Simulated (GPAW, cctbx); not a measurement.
# What do these deviations say about the bonding?

KMgF3, Pm-3m (no. 221), a = 4.0218 Å, b = 4.0218 Å, c = 4.0218 Å, α = 90.00°, β = 90.00°, γ = 90.00°.

```csv
atom,mult.,x,y,z
K1,1,0,0,0
Mg1,1,1/2,1/2,1/2
F1,3,0,1/2,1/2
```

The structure was built from the perovskite structure type, with a starting volume within about 10 % of a database entry's, and then relaxed; it need not be the stable form.

Absolute values of the static structure factors of the conventional cell from DFT (PBE, GPAW) against free spherical atoms, in electrons:

| hkl | d (Å) | free atoms | crystal |
| --- | --- | --- | --- |
| 010 | 4.022 | 1.91 | 2.06 |
| 011 | 2.844 | 16.47 | 16.16 |
| 111 | 2.322 | 23.96 | 24.65 |
| 020 | 2.011 | 37.89 | 38.43 |
| 021 | 1.799 | 1.53 | 1.66 |
| 121 | 1.642 | 13.28 | 13.23 |
| 022 | 1.422 | 29.62 | 29.69 |
| 122 | 1.341 | 1.05 | 1.05 |
| 030 | 1.341 | 1.05 | 1.17 |
| 031 | 1.272 | 11.60 | 11.65 |

**Question.** Which way does charge move, and which reflections show it best?

Project each element's phase sum on the total phase. |F| rises if density moves to atoms that scatter in phase and falls if it moves to atoms that scatter against it; the rule is for low angles, since changes of shape take over beyond. Where all elements are in phase the terms compete, and the compactness of the donor's and the acceptor's density matters too.

| hkl | K in phase | Mg in phase | F in phase | change (e) | (%) |
| --- | --- | --- | --- | --- | --- |
| 010 | -1.0 | +1.0 | +1.0 | +0.16 | +8.3 |
| 011 | +1.0 | +1.0 | -1.0 | -0.31 | -1.9 |
| 111 | +1.0 | -1.0 | +3.0 | +0.70 | +2.9 |
| 020 | +1.0 | +1.0 | +3.0 | +0.54 | +1.4 |
| 021 | -1.0 | +1.0 | +1.0 | +0.13 | +8.5 |
| 121 | +1.0 | +1.0 | -1.0 | -0.06 | -0.4 |
| 022 | +1.0 | +1.0 | +3.0 | +0.06 | +0.2 |
| 122 | -1.0 | +1.0 | +1.0 | 0.00 | +0.2 |

Low-angle reflections that set elements apart and change by more than 0.05 e: 010, 011, 111 and 021. The signs fit a gain of density on F and a loss on K and Mg. The best witness is 021, +8.5 %, where F enters with +1.0. The real-space density agrees: Voronoi charges K +0.24, Mg +0.34, F -0.19 e. The shortest bond, Mg–F, has Δρ = +0.03 e/Å³ at its midpoint, which with the charge transfer marks a mainly ionic contact.

Measured cost of the runs behind these results (KMgF3), on shared hosts:

| program | run | level | atoms | k-mesh | cutoff | hardware | wall time |
| --- | --- | --- | --- | --- | --- | --- | --- |
| GPAW | relaxation | PBE | 5 | 4×4×4 | 900 eV | 4 MPI ranks of Arm Neoverse N1 | 33 s |
| GPAW | SCF and density | PBE | 5 | 5×5×5 | 550 eV | 4 MPI ranks of Arm Neoverse N1 | 13 s |
| cctbx | structure factors | – | – | – | – | 1 thread of Arm Neoverse N1 | 0.5 s |

Each time is that of one step. Some steps read the files of earlier runs, which need not all be listed here.

[Outputs are excerpts: Python notices, other lines and further rows are left out; steps that failed or that the build refused (PBEsol, TPSS) are not shown.]

[Logs are printed without paths, hosts, clocks, repeated set-up lines and the standing remarks that a program may print on its own settings, such as how far it seeks lower states.]
